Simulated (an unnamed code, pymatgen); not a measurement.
## Powder pattern of MgAl2Rh3

Space group P6/mmm (no. 191), a = 5.5122 Å, c = 3.7100 Å.

```csv
site,atom,x,y,z
3g,Rh,0,1/2,1/2
2c,Al,2/3,1/3,0
1a,Mg,0,0,0
```

A made-up structure: cell and coordinates come from a r2SCAN relaxation of a made-up starting structure.

Q: Which lines appear with Cu Kα1 X-rays, λ = 1.54056 Å between 10° and 120°, and how strong are they (the 25 strongest lines; no thermal factor)?

```
 2θ (°)   d (Å)      I  hkl
 18.571  4.7737   59.3  100
 23.966  3.7100   51.1  001
 30.491  2.9294   32.3  101
 37.654  2.3869   83.0  200
 40.750  2.2124   45.5  111
 45.130  2.0073  100.0  201
 49.070  1.8550   20.1  002
 50.544  1.8043    8.1  210
 52.910  1.7290    7.0  102
 56.683  1.6226   10.8  211
 63.458  1.4647   34.7  202
 63.568  1.4624   11.9  301
 67.968  1.3781   22.2  220
 73.104  1.2934    5.3  212
 73.207  1.2918   12.9  221
 76.300  1.2470    4.3  311
 80.396  1.1934    8.7  400
 85.376  1.1361   15.6  401
 86.110  1.1283    5.0  113
 88.265  1.1062   22.1  222
 89.096  1.0980   14.3  203
100.255  1.0037   11.8  402
100.355  1.0029    7.8  411
113.629  0.9204    7.2  223
117.260  0.9022   12.0  420
```

The strongest lines are 201 at 45.13°, 200 at 37.65° and 100 at 18.57°. Calculated with pymatgen: kinematic powder X-ray diffraction, neutral independent atoms without anomalous dispersion, Lorentz-polarisation factor of an unpolarised beam without monochromator.

Intensity goes as |F|² × multiplicity × Lorentz-polarisation factor, with F = Σ f exp(−B s²) × Σ exp 2πi(hx + ky + lz) over the elements, s = sin θ/λ (f in electrons):

| hkl | s (Å⁻¹) | Rh: f·T × phase sum | Al: f·T × phase sum | Mg: f·T × phase sum | abs F | m | LP | I |
| --- | --- | --- | --- | --- | --- | --- | --- | --- |
| 201 | 0.249 | 33.31 × (-3.00) | 8.45 × (-1.00) | 8.07 × (1.00) | 100.3 | 12 | 11.0 | 100.0 |
| 111 | 0.226 | 34.46 × (1.00) | 8.76 × (2.00) | 8.38 × (1.00) | 60.4 | 12 | 13.9 | 45.5 |
| 200 | 0.209 | 35.32 × (3.00) | 9.01 × (-1.00) | 8.60 × (1.00) | 105.6 | 6 | 16.5 | 83.0 |

For 201, |F| is 80 % of what all atoms in phase would give; for 111 it is 47 %.

Wall times of the underlying runs (MgAl2Rh3), all on 4 threads of Arm Neoverse V1, shared host:

| program | run | level | atoms | k-mesh | cutoff | wall time |
| --- | --- | --- | --- | --- | --- | --- |
| pymatgen | X-ray powder pattern | – | – | – | – | 1.5 s |
| unnamed code | cell relaxation | r2SCAN | 6 | 6×6×9 | 500 eV | 60 s |

[Logs are printed without paths, hosts, clocks, repeated set-up lines and the standing remarks that a program may print on its own settings, such as how far it seeks lower states.]

[A formula made up here can match a known compound.]
